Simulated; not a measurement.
## Zn3Sb4O6F6: valence-band photoemission

Aim: the valence spectrum of Zn3Sb4O6F6 from He I to hard X-rays, and which orbitals make each feature. Spin–orbit coupling is left out of the bands throughout.

Main program and level: unnamed code; DFT, PBE, plane-wave PAW, default files, scalar-relativistic, in the first sound run; inputs show where later runs differ.

Report form: the programs' logs are mostly left out.

### Step 1. The structure

It takes space group I-43m (No. 217, cubic). Conventional cell: a = 8.129 Å, b = 8.129 Å, c = 8.129 Å, α = 90.00°, β = 90.00°, γ = 90.00°. Nearest to Sb lie 3 O at 1.98 Å. Zn has 2 O at 2.03 Å and 4 F at 2.03 Å nearest. Nearest to F lie 2 Zn at 2.03 Å. O has 2 Sb at 1.98 Å and 1 Zn at 2.03 Å nearest. Farther neighbours and most contacts between anions are not listed.

### Step 2. Self-consistent run, DOS and bands

The base run gives the projected DOS, from which the spectra are built. The DOS is taken on a denser mesh than the density.

The input, input.yaml:

```yaml
crystal:
  lattice:
    - [-4.06455, 4.06455, 4.06455]
    - [4.06455, -4.06455, 4.06455]
    - [4.06455, 4.06455, -4.06455]
  atoms:
    - { symbol: Sb, position: [0.67922, 0.67922, 0.67922] }
    - { symbol: Sb, position: [0.0, 0.32078, 0.0] }
    - { symbol: Sb, position: [0.0, 0.0, 0.32078] }
    - { symbol: Sb, position: [0.32078, 0.0, 0.0] }
    - { symbol: Zn, position: [0.5, 0.5, 0.0] }
    - { symbol: Zn, position: [0.5, 0.0, 0.5] }
    - { symbol: Zn, position: [0.0, 0.5, 0.5] }
    - { symbol: F, position: [0.25, 0.5, 0.75] }
    - { symbol: F, position: [0.75, 0.5, 0.25] }
    - { symbol: F, position: [0.5, 0.75, 0.25] }
    - { symbol: F, position: [0.5, 0.25, 0.75] }
    - { symbol: F, position: [0.75, 0.25, 0.5] }
    - { symbol: F, position: [0.25, 0.75, 0.5] }
    - { symbol: O, position: [0.7496, 0.7496, 0.0] }
    - { symbol: O, position: [0.2504, 0.2504, 0.0] }
    - { symbol: O, position: [0.7496, 0.0, 0.7496] }
    - { symbol: O, position: [0.0, 0.2504, 0.2504] }
    - { symbol: O, position: [0.2504, 0.0, 0.2504] }
    - { symbol: O, position: [0.0, 0.7496, 0.7496] }
kpoints:
  mp_grid: { grid: [4, 4, 4] }
  band_path:
    path:
      - [[0.0, 0.0, 0.0], [0.5, -0.5, 0.5], [0.0, 0.0, 0.5], [0.0, 0.0, 0.0], [0.25, 0.25, 0.25], [0.5, -0.5, 0.5]]
      - [[0.25, 0.25, 0.25], [0.0, 0.0, 0.5]]
    npoints: 10
scf:
  occupations: { method: fermi_dirac, width: 0.02 }
  n_extra_bands: 40
hamiltonian:
  xc: pbe
  pseudopotentials: { kind: paw }
output:
  forces: true
  stress: true
  dos:
    projected:
      site_lists:
        Sb1: [0, 1, 2, 3]
        Zn5: [4, 5, 6]
        F8: [7, 8, 9, 10, 11, 12]
        O14: [13, 14, 15, 16, 17, 18]
    de: 0.05
    e_range: [-30, 12]
    nscf_kmesh: { grid: [8, 8, 8] }
  fatbands: true
  write_density: true
  write_potential: true
  elf: true
  volumetric_format: npy
```

The run is started by

```console
$ dft run input.yaml --threads 4 --pin off --max-ram 8192MiB --backend cpu --events-out ev --progress --plain --runs-dir out
```

It took 60 s on 4 threads of INTEL XEON PLATINUM 8581C at 2.30GHz (Emerald Rapids), shared host; peak memory 1.9 GiB; 3.9 min of CPU time.

This step gave:

```
free energy                                    : -44151.7182 eV
Fermi energy                                   : 7.654 eV
symmetry operations                            : 24
pressure                                       : 7.254 GPa
gap on the k-mesh                              : 3.098 eV
zero of energy                                 : valence-band maximum
share of occupied states in no projected shell : 0.0046 of the occupied states in the window
gap on the path                                : 3.098 eV
least direct gap on the path                   : 3.100 eV
valence top on path                            : 0 eV
```

Electronic bands along the path, in eV, zero at the valence-band maximum; v1 is the highest filled band, c1 the lowest empty one:

| point | v4 | v3 | v2 | v1 | c1 | c2 | c3 | c4 |
| --- | --- | --- | --- | --- | --- | --- | --- | --- |
| Γ | -0.45 | -0.03 | 0.00 | 0.00 | 4.37 | 4.37 | 5.05 | 5.05 |
| halfway | -0.36 | -0.36 | -0.33 | -0.01 | 3.82 | 3.88 | 5.08 | 5.11 |
| H | -0.33 | -0.33 | 0.00 | 0.00 | 3.10 | 3.10 | 5.28 | 5.52 |
| halfway | -0.46 | -0.34 | -0.31 | -0.12 | 3.51 | 3.57 | 4.96 | 5.22 |
| N | -0.67 | -0.51 | -0.39 | -0.23 | 4.01 | 4.30 | 4.66 | 4.99 |
| halfway | -0.41 | -0.28 | -0.17 | -0.11 | 4.21 | 4.33 | 4.85 | 4.97 |
| Γ | -0.45 | -0.03 | 0.00 | 0.00 | 4.37 | 4.37 | 5.05 | 5.05 |
| halfway | -0.50 | -0.34 | -0.22 | -0.22 | 4.30 | 4.30 | 4.82 | 4.82 |
| P | -0.78 | -0.47 | -0.47 | -0.47 | 4.47 | 4.47 | 4.58 | 4.58 |
| halfway | -0.47 | -0.45 | -0.30 | -0.30 | 3.72 | 3.72 | 4.78 | 5.26 |
| H | -0.33 | -0.33 | 0.00 | 0.00 | 3.10 | 3.10 | 5.28 | 5.52 |
| jump to P | -0.78 | -0.47 | -0.47 | -0.47 | 4.47 | 4.47 | 4.58 | 4.58 |
| halfway | -0.68 | -0.50 | -0.44 | -0.33 | 4.16 | 4.38 | 4.58 | 4.82 |
| N | -0.67 | -0.51 | -0.39 | -0.23 | 4.01 | 4.30 | 4.66 | 4.99 |

Of the projections kept (Sb s, Sb p, Zn s, Zn d, F p, O s, O p, not projected), the largest for each band there; the rest of the weight can lie on other orbitals:

| point | v4 | v3 | v2 | v1 | c1 | c2 | c3 | c4 |
| --- | --- | --- | --- | --- | --- | --- | --- | --- |
| Γ | Sb p 0.27 | F p 0.60 | O p 0.44 | O p 0.44 | Sb p 0.85 | Sb p 0.85 | Sb p 0.68 | Sb p 0.68 |
| H | O p 0.32 | O p 0.32 | F p 0.37 | F p 0.37 | Sb p 0.79 | Sb p 0.79 | Sb p 0.52 | Sb p 0.70 |
| N | F p 0.30 | O p 0.52 | O p 0.27 | O p 0.36 | Sb p 0.76 | Sb p 0.80 | Sb p 0.66 | Sb p 0.70 |
| Γ | Sb p 0.27 | F p 0.60 | O p 0.44 | O p 0.44 | Sb p 0.85 | Sb p 0.85 | Sb p 0.68 | Sb p 0.68 |
| P | F p 0.30 | O p 0.52 | O p 0.52 | O p 0.52 | Sb p 0.79 | Sb p 0.79 | Sb p 0.64 | Sb p 0.64 |
| H | O p 0.32 | O p 0.32 | F p 0.37 | F p 0.37 | Sb p 0.79 | Sb p 0.79 | Sb p 0.52 | Sb p 0.70 |

The DOS has structure finer than the step of the table below, so its rows give means over 1 eV, whole bins alone (the curve runs from -28.4 to 13.5 eV). Peaks (eV: height): total -28.1: 160, -27.9: 140, -8.7: 59.8, -1.6: 56.0; F 2p -5.2: 7.54, -4.0: 9.41, -2.2: 23.9, -1.6: 34.1; O 2p -8.7: 26.3, -5.2: 15.9, -1.6: 15.3, -1.1: 19.1; Zn 3d -4.0: 12.6, -3.8: 17.7, -3.5: 23.1, -2.7: 10.6; Sb 5s -8.7: 27.3, -0.4: 5.25.

* holds the states left over by the projection beside any projected weight of its own. Table of DOS by E, zero at the valence-band maximum; means over each step; 7 of 11 lines; values in states/eV/cell:

| E (eV) | total | F 2p | O 2p | Zn 3d | Sb 5s | Sb 5p | Zn 4s |
| --- | --- | --- | --- | --- | --- | --- | --- |
| -22 | 0 | 0 | 0 | 0 | 0 | 0 | 0 |
| -21 | 12.0 | 0.00499 | 0.00884 | 0.0708 | 0.0102 | 0.113 | 0.323 |
| -20 | 0 | 0 | 0 | 0 | 0 | 0 | 0 |
| -19 | 2.00 | 0.00175 | 0.0160 | 0.00723 | 0.319 | 0.214 | 0.0258 |
| -18 | 6.00 | 0.00446 | 0.0466 | 0.0274 | 0.431 | 0.590 | 0.0630 |
| -17 | 4.00 | 0.00248 | 1.2e-4 | 0.0202 | 5.8e-4 | 0.437 | 0.0350 |
| -16 | 0 | 0 | 0 | 0 | 0 | 0 | 0 |
| -15 | 0 | 0 | 0 | 0 | 0 | 0 | 0 |
| -14 | 0 | 0 | 0 | 0 | 0 | 0 | 0 |
| -13 | 0 | 0 | 0 | 0 | 0 | 0 | 0 |
| -12 | 0 | 0 | 0 | 0 | 0 | 0 | 0 |
| -11 | 0 | 0 | 0 | 0 | 0 | 0 | 0 |
| -10 | 0 | 0 | 0 | 0 | 0 | 0 | 0 |
| -9 | 6.00 | 0.0683 | 2.64 | 0.0610 | 2.74 | 0.205 | 0.00458 |
| -8 | 0 | 0 | 4.1e-5 | 0 | 4.2e-5 | 0 | 0 |
| -7 | 0.0233 | 0.00393 | 0.0110 | 8.4e-4 | 0.00255 | 7.1e-4 | 0.00312 |
| -6 | 3.73 | 1.08 | 1.13 | 0.554 | 0.374 | 0.0674 | 0.320 |
| -5 | 17.5 | 4.40 | 5.20 | 5.24 | 0.406 | 1.65 | 0.399 |
| -4 | 21.3 | 5.34 | 3.74 | 10.4 | 0.591 | 0.771 | 0.129 |
| -3 | 14.2 | 2.31 | 4.22 | 6.20 | 0.267 | 0.864 | 0.0416 |
| -2 | 25.8 | 16.1 | 4.28 | 4.08 | 0.266 | 0.581 | 0.0853 |
| -1 | 14.2 | 3.47 | 7.02 | 1.82 | 0.721 | 0.938 | 0.0304 |
| 0 | 7.31 | 1.72 | 2.43 | 1.48 | 0.787 | 0.758 | 0.00456 |
| 1 | 0 | 0 | 0 | 0 | 0 | 0 | 0 |
| 2 | 0 | 0 | 0 | 0 | 0 | 0 | 0 |
| 3 | 0.286 | 0.00915 | 0.00310 | 6.2e-4 | 4.5e-4 | 0.222 | 0.00589 |
| 4 | 3.71 | 0.185 | 0.0476 | 0.00231 | 0.00723 | 2.88 | 0.0533 |
| 5 | 6.14 | 0.240 | 0.515 | 0.00740 | 0.0626 | 4.04 | 0.249 |
| 6 | 5.02 | 0.125 | 0.877 | 0.00428 | 0.0505 | 3.10 | 0.294 |
| 7 | 5.74 | 0.108 | 1.21 | 0.00654 | 0.289 | 3.05 | 0.507 |
| 8 | 6.98 | 0.212 | 1.27 | 0.00800 | 0.505 | 2.41 | 1.81 |
| 9 | 2.39 | 0.200 | 0.149 | 0.00286 | 0.0267 | 0.101 | 1.08 |
| 10 | 4.26 | 0.0348 | 0.131 | 0.00227 | 0.0242 | 0.138 | 0.193 |
| 11 | 8.83 | 0.0662 | 0.140 | 0.00240 | 0.0289 | 0.160 | 0.173 |
| 12 | 5.55 | 0.0413 | 0.0510 | 6.9e-4 | 0.00956 | 0.0506 | 0.0386 |
| 13 | 11.6 | 0.0852 | 0.111 | 0.00118 | 0.0178 | 0.109 | 0.0292 |

Simulated valence spectra by photon energy, shown to 13 eV, since a deeper line would dwarf them at some energies; the 100 % can be that line's tail at the edge; this run's widths, added to any smearing of the DOS itself: Gaussian 0.45 eV, Lorentzian 0.2 eV plus 0.08 an eV of depth. Intensity against binding energy, zero at the valence-band maximum; values in % of the maximum within 13 eV:

| binding energy (eV) | 21.2 eV | 150 eV | 1486.7 eV | 2150 eV | 9251.7 eV |
| --- | --- | --- | --- | --- | --- |
| -1.0 | 2.69 | 2.53 | 3.10 | 3.71 | 2.93 |
| -0.5 | 5.26 | 4.80 | 5.24 | 6.22 | 5.51 |
| 0.0 | 24.7 | 22.4 | 22.5 | 26.7 | 27.7 |
| 0.5 | 57.2 | 41.6 | 50.0 | 67.9 | 99.9 |
| 1.0 | 72.1 | 46.0 | 35.0 | 40.9 | 39.3 |
| 1.5 | 98.5 | 74.1 | 43.5 | 45.4 | 26.8 |
| 2.0 | 85.0 | 83.8 | 55.8 | 57.2 | 28.6 |
| 2.5 | 56.1 | 67.1 | 58.9 | 61.4 | 32.2 |
| 3.0 | 44.5 | 60.5 | 58.5 | 60.0 | 29.4 |
| 3.5 | 52.6 | 94.7 | 94.3 | 94.0 | 40.9 |
| 4.0 | 52.8 | 88.9 | 87.6 | 89.1 | 45.6 |
| 4.5 | 49.8 | 68.0 | 67.0 | 71.2 | 45.2 |
| 5.0 | 50.8 | 55.1 | 55.1 | 60.9 | 42.7 |
| 5.5 | 34.9 | 34.9 | 35.3 | 40.5 | 32.1 |
| 6.0 | 17.4 | 16.3 | 19.0 | 23.5 | 25.3 |
| 6.5 | 9.25 | 8.25 | 11.1 | 14.3 | 16.9 |
| 7.0 | 5.04 | 4.65 | 7.41 | 9.78 | 12.0 |
| 7.5 | 4.27 | 3.56 | 7.17 | 10.2 | 15.4 |
| 8.0 | 6.24 | 4.01 | 10.4 | 16.3 | 31.8 |
| 8.5 | 12.2 | 6.35 | 19.3 | 32.3 | 72.1 |
| 9.0 | 10.3 | 5.37 | 16.8 | 28.0 | 61.6 |
| 9.5 | 4.34 | 2.69 | 8.48 | 13.3 | 24.8 |
| 10.0 | 2.18 | 1.69 | 5.63 | 8.29 | 12.0 |
| 10.5 | 1.38 | 1.31 | 4.74 | 6.68 | 7.66 |
| 11.0 | 0.987 | 1.13 | 4.45 | 6.13 | 5.81 |
| 11.5 | - | 1.03 | 4.44 | 6.04 | 4.96 |
| 12.0 | - | 0.996 | 4.60 | 6.21 | 4.60 |
| 12.5 | - | 1.00 | 4.88 | 6.57 | 4.54 |

Maxima picked by a test of local sharpness, so broad peaks and shoulders can be missing; peaks within 0.45 eV of a curve's cut are left out. Valence peaks, by row:

| photon energy (eV) | binding energy (eV) | height (% of the maximum within 13 eV) | main shell | its share (%) |
| --- | --- | --- | --- | --- |
| 21.2 | 8.674 | 13.26 | O 2p | 90.61 |
| 21.2 | 4.924 | 51.03 | O 2p | 55.6 |
| 21.2 | 3.724 | 54.32 | O 2p | 51.93 |
| 21.2 | 1.624 | 100 | F 2p | 52.57 |
| 150 | 21.02 | 16.69 | F 2s | 92.47 |
| 150 | 17.62 | 12.39 | O 2s | 85.86 |
| 150 | 8.674 | 6.734 | O 2p | 51 |
| 150 | 3.674 | 100 | Zn 3d | 77.19 |
| 150 | 1.874 | 84.71 | F 2p | 52.51 |
| 150 | 0.4741 | 41.65 | Zn 3d | 44.73 |
| 1487 | 27.92 | 373.6 | Sb 4d | 99.49 |
| 1487 | 21.07 | 73.73 | F 2s | 78.97 |
| 1487 | 17.62 | 46.47 | O 2s | 66.1 |
| 1487 | 8.674 | 20.87 | Sb 5s | 66.8 |
| 1487 | 3.674 | 100 | Zn 3d | 82.82 |
| 1487 | 2.624 | 59.62 | Zn 3d | 72.52 |
| 1487 | 0.4741 | 50.21 | Zn 3d | 39.82 |
| 2150 | 27.92 | 484.8 | Sb 4d | 99.45 |
| 2150 | 21.07 | 101.5 | F 2s | 79.62 |
| 2150 | 17.67 | 64.36 | O 2s | 64.3 |
| 2150 | 8.674 | 35.1 | Sb 5s | 74.99 |
| 2150 | 3.674 | 100 | Zn 3d | 74.77 |
| 2150 | 2.624 | 62.29 | Zn 3d | 62.66 |
| 2150 | 0.4741 | 68.1 | Sb 5s | 38.28 |
| 9252 | 27.92 | 150.2 | Sb 4d | 98.61 |
| 9252 | 21.07 | 70.9 | F 2s | 84.72 |
| 9252 | 17.72 | 50.37 | O 2s | 55.77 |
| 9252 | 8.674 | 79.25 | Sb 5s | 93.43 |
| 9252 | 4.674 | 45.98 | Sb 5s | 47.91 |
| 9252 | 3.824 | 46.56 | Sb 5s | 51.93 |
| 9252 | 2.624 | 33.1 | Sb 5s | 38.67 |
| 9252 | 0.4741 | 100 | Sb 5s | 73.33 |

The intensity has structure finer than the step of the table below, so its rows give means over 1 eV, whole bins alone (the curve runs from -28.4 to 1.40 eV). Peaks (eV: height): Zn L-alpha -3.7: 99.9; F K -4.1: 34.0, -1.7: 99.8; O K -8.7: 20.3, -1.2: 99.4.

Shapes are the site's partial DOS without matrix elements, which overweights lines from ligand s bands. Table of intensity by emission energy less the core level's binding energy, zero at the valence-band maximum; means over each step; values in % of the unpolarised maximum:

| emission energy less the core level's binding energy (eV) | Zn L-alpha | F K | O K |
| --- | --- | --- | --- |
| -27 | 0.110 | 0.0298 | 0.242 |
| -26 | 0.123 | 0.0320 | 0.141 |
| -25 | 0.140 | 0.0351 | 0.105 |
| -24 | 0.167 | 0.0389 | 0.0945 |
| -23 | 0.214 | 0.0442 | 0.0977 |
| -22 | 0.313 | 0.0528 | 0.116 |
| -21 | 0.418 | 0.0633 | 0.143 |
| -20 | 0.379 | 0.0669 | 0.165 |
| -19 | 0.377 | 0.0765 | 0.243 |
| -18 | 0.449 | 0.0918 | 0.341 |
| -17 | 0.465 | 0.101 | 0.284 |
| -16 | 0.432 | 0.106 | 0.236 |
| -15 | 0.458 | 0.122 | 0.259 |
| -14 | 0.530 | 0.146 | 0.320 |
| -13 | 0.642 | 0.179 | 0.428 |
| -12 | 0.806 | 0.227 | 0.629 |
| -11 | 1.06 | 0.301 | 1.09 |
| -10 | 1.48 | 0.435 | 2.84 |
| -9 | 2.31 | 0.793 | 13.9 |
| -8 | 3.49 | 1.09 | 8.88 |
| -7 | 6.63 | 2.20 | 5.41 |
| -6 | 18.9 | 9.78 | 16.5 |
| -5 | 51.2 | 25.8 | 41.2 |
| -4 | 88.2 | 31.5 | 40.5 |
| -3 | 73.1 | 25.2 | 41.3 |
| -2 | 49.2 | 82.5 | 46.8 |
| -1 | 30.0 | 37.6 | 73.2 |
| 0 | 18.2 | 13.5 | 25.8 |

Window up to 13.5 eV. Shell moments, by row:

| element | shell | occupied states an atom | centre of occupied part (eV) | rms width of occupied part (eV) | centre up to the window's top (eV) | rms width up to the window's top (eV) |
| --- | --- | --- | --- | --- | --- | --- |
| F | 2s | 1.953 | -20.72 | 2.453 | -20.1 | 4.721 |
| F | 2p | 5.752 | -2.671 | 1.536 | -2.303 | 2.468 |
| O | 2s | 1.758 | -16.8 | 3.859 | -14.31 | 7.885 |
| O | 2p | 5.143 | -3.372 | 2.884 | -2.014 | 4.501 |
| Sb | 5s | 1.729 | -6.704 | 5.198 | -4.855 | 6.848 |
| Sb | 5p | 1.799 | -5.956 | 6.183 | 2.323 | 6.62 |
| Sb | 4d | 9.994 | -27.9 | 1.388 | -27.88 | 1.594 |
| Zn | 4s | 0.4888 | -9.483 | 7.335 | 3.641 | 8.475 |
| Zn | 3d | 9.982 | -3.391 | 1.718 | -3.377 | 1.762 |
| Zn | 4p* | 0.269 | -2.876 | 1.842 | 11.19 | 2.822 |

Shapes are the site's partial DOS without matrix elements, which overweights lines from ligand s bands. Emission peaks, by row:

| line | energy (eV) | height (%) |
| --- | --- | --- |
| Zn L-alpha | -3.674 | 100 |
| F K | -4.074 | 33.99 |
| F K | -1.724 | 100 |
| F K | -0.4741 | 26.22 |
| O K | -8.674 | 20.39 |
| O K | -5.074 | 45.65 |
| O K | -3.474 | 46.02 |
| O K | -2.674 | 41.83 |
| O K | -1.174 | 100 |
| O K | -0.4241 | 56.95 |

Valence density in the ac plane of the conventional cell at fractional y = 0.000, with atoms of Zn and F and O within 0.2 Å of it. It is the smooth field of the valence electrons, not physical close to the nuclei.

Values in e/Å³, 12 rows by 16 columns, each cell a mean:
```
 0  0  0  3  4  1  0  5  9  1  1  3  4  1  0  0
 1  0  0  0  0  0  0  1  1  0  0  0  0  0  0  0
 5  1  0  0  0  0  1  5  7  1  0  0  0  0  1  4
 4  1  0  0  0  0  0  3  5  1  0  0  0  0  0  3
 1  0  0  0  0  0  0  1  1  0  0  0  0  0  0  1
17  1  1  5  7  1  1  9 17  1  1  5  7  1  1  9
 9  1  0  3  5  1  0  5  9  1  0  3  5  1  0  5
 1  0  0  0  0  0  0  1  1  0  0  0  0  0  0  1
 5  1  0  0  0  0  1  5  7  1  0  0  0  0  1  4
 4  1  0  0  0  0  0  3  5  1  0  0  0  0  1  3
 0  0  0  1  1  0  0  1  1  0  0  0  1  0  0  0
 0  0  1  4  5  1  1  9 17  1  1  4  5  1  0  0
```
Columns run along a (8.1 Å), rows up along c (8.1 Å), edges of the conventional cell, whose origin can differ from the input's. Atoms in or near the plane, at fractional coordinates: Zn at (0.00, 0.50), Zn at (0.50, 0.50), Zn at (0.50, 0.00), F at (0.25, 0.50), F at (0.75, 0.50), F at (0.50, 0.75), F at (0.50, 0.25), O at (0.00, 0.75), O at (0.00, 0.25), O at (0.25, 0.00), O at (0.75, 0.00).

Electrostatic potential energy in the ac plane of the conventional cell at fractional y = 0.000, with atoms of Zn and F and O within 0.2 Å of it. With pseudopotentials it is smooth inside the atoms' cores, unlike the true potential.

Ten even steps from '0' (-37 eV) to '9' (12 eV), each cell a mean:
```
99984004852013771017999
99987558974336896468999
99888899998778999988899
68888899998679999988887
04888899994127999988861
01899999982005999999940
14899999994127999999961
68999999998679999999997
78999999998778999999987
34798668974336897579863
02584004852013772027731
01583003851003761016730
13696226963124884248842
56899999986557999899975
88999999999889999999998
36999999996348999999984
02899999992006999999950
02888999992006999988850
36888899996348999988874
89888899999889999988888
99988889986557998888899
99996226863124884148999
99983003851003761006999
```
Columns run along a (8.1 Å; values clipped at the 3rd and 97th percentile), rows up along c (8.1 Å), edges of the conventional cell, whose origin can differ from the input's. Atoms in or near the plane, at fractional coordinates: Zn at (0.00, 0.50), Zn at (0.50, 0.50), Zn at (0.50, 0.00), F at (0.25, 0.50), F at (0.75, 0.50), F at (0.50, 0.75), F at (0.50, 0.25), O at (0.00, 0.75), O at (0.00, 0.25), O at (0.25, 0.00), O at (0.75, 0.00).

ELF in the ac plane of the conventional cell at fractional y = 0.000, with atoms of Zn and F and O within 0.2 Å of it. It is the smooth field of the valence electrons, not physical close to the nuclei.

Values, 12 rows by 16 columns, each cell a mean:
```
0.05 0.11 0.52 0.74 0.72 0.63 0.15 0.06 0.04 0.11 0.44 0.76 0.71 0.65 0.20 0.05
0.53 0.30 0.17 0.34 0.37 0.16 0.13 0.31 0.34 0.19 0.10 0.31 0.38 0.22 0.22 0.48
0.62 0.72 0.26 0.12 0.07 0.08 0.56 0.74 0.69 0.70 0.18 0.05 0.11 0.17 0.60 0.71
0.73 0.66 0.19 0.05 0.03 0.06 0.47 0.73 0.72 0.62 0.15 0.03 0.04 0.10 0.52 0.76
0.25 0.16 0.13 0.43 0.51 0.22 0.09 0.18 0.19 0.12 0.13 0.44 0.50 0.21 0.11 0.23
0.02 0.10 0.39 0.73 0.70 0.60 0.12 0.04 0.02 0.10 0.40 0.73 0.70 0.60 0.12 0.04
0.04 0.10 0.34 0.75 0.74 0.54 0.12 0.06 0.04 0.10 0.34 0.75 0.74 0.54 0.12 0.06
0.42 0.26 0.09 0.26 0.33 0.12 0.13 0.31 0.34 0.20 0.08 0.27 0.32 0.12 0.18 0.39
0.65 0.72 0.25 0.06 0.03 0.08 0.57 0.74 0.69 0.71 0.19 0.03 0.05 0.14 0.59 0.72
0.70 0.66 0.24 0.14 0.09 0.06 0.46 0.73 0.72 0.61 0.14 0.06 0.13 0.16 0.52 0.74
0.36 0.20 0.23 0.49 0.53 0.28 0.10 0.18 0.19 0.13 0.17 0.48 0.53 0.31 0.16 0.32
0.03 0.13 0.59 0.70 0.64 0.69 0.15 0.04 0.02 0.10 0.49 0.73 0.63 0.71 0.24 0.04
```
Columns run along a (8.1 Å), rows up along c (8.1 Å), edges of the conventional cell, whose origin can differ from the input's. Atoms in or near the plane, at fractional coordinates: Zn at (0.00, 0.50), Zn at (0.50, 0.50), Zn at (0.50, 0.00), F at (0.25, 0.50), F at (0.75, 0.50), F at (0.50, 0.75), F at (0.50, 0.25), O at (0.00, 0.75), O at (0.00, 0.25), O at (0.25, 0.00), O at (0.75, 0.00).

The spectra weight each projected shell by its atomic cross section (Dirac–Hartree–Slater) and angular factor, for linear light with the analyser at 0° from the polarisation. Broadening, on top of any smearing of the DOS itself: a Gaussian of 0.45 eV and a Lorentzian of 0.2 eV plus 0.08 times the binding energy (full widths), Fermi edge at 77 K. Curves are cut 10 eV under the photon energy, above any shell that the free atom's threshold puts out of reach, or at the lower edge of the window: 11.2 eV at 21.2 eV, 28.4 eV at 150 eV, 28.4 eV at 1486.7 eV, 28.4 eV at 2150 eV and 28.4 eV at 9251.7 eV. A star in tables and legends marks shells that hold the states left over by the projection (0.5 % of the filled ones), a stand-in for orbitals that the files don't project on. Dipole terms alone, which is rough above 3 keV; no background, satellites or final-state effects.

How the area divides among the shells (%):

| shell | 21.2 eV | 150 eV | 1486.7 eV | 2150 eV | 9251.7 eV |
| --- | --- | --- | --- | --- | --- |
| F 2s | 0.0 | 9.6 | 11.5 | 12.6 | 17.2 |
| F 2p | 35.1 | 22.4 | 1.7 | 1.2 | 0.3 |
| O 2s | 0.0 | 7.6 | 7.0 | 7.4 | 9.4 |
| O 2p | 54.5 | 12.4 | 0.7 | 0.5 | 0.1 |
| Sb 5s | 0.0 | 0.8 | 3.6 | 5.4 | 27.8 |
| Sb 5p | 5.9 | 0.2 | 2.3 | 3.3 | 8.1 |
| Sb 4d | 0.0 | 0.4 | 56.8 | 57.8 | 32.7 |
| Zn 4s | 0.0 | 0.1 | 0.4 | 0.6 | 2.2 |
| Zn 3d | 4.3 | 46.5 | 15.9 | 11.3 | 2.2 |

At this level the gap is 3.10 eV on the path.

[end of part 1 of 2]

[Logs are printed without paths, hosts, clocks, repeated set-up lines and the standing remarks that a program may print on its own settings, such as how far it seeks lower states.]

[Hosts, paths, dates, database ids (printed as entryN), source tags and the programs' standing remarks are cut or masked in the printed files.]

[Maps of the electrostatic potential energy from the program leave out the sawtooth potential of an applied field or a dipole correction, so their vacuum need not be flat; work functions include it.]

[Peak lists hold at most the 14 tallest peaks of each spectrum; further lines can be left out.]
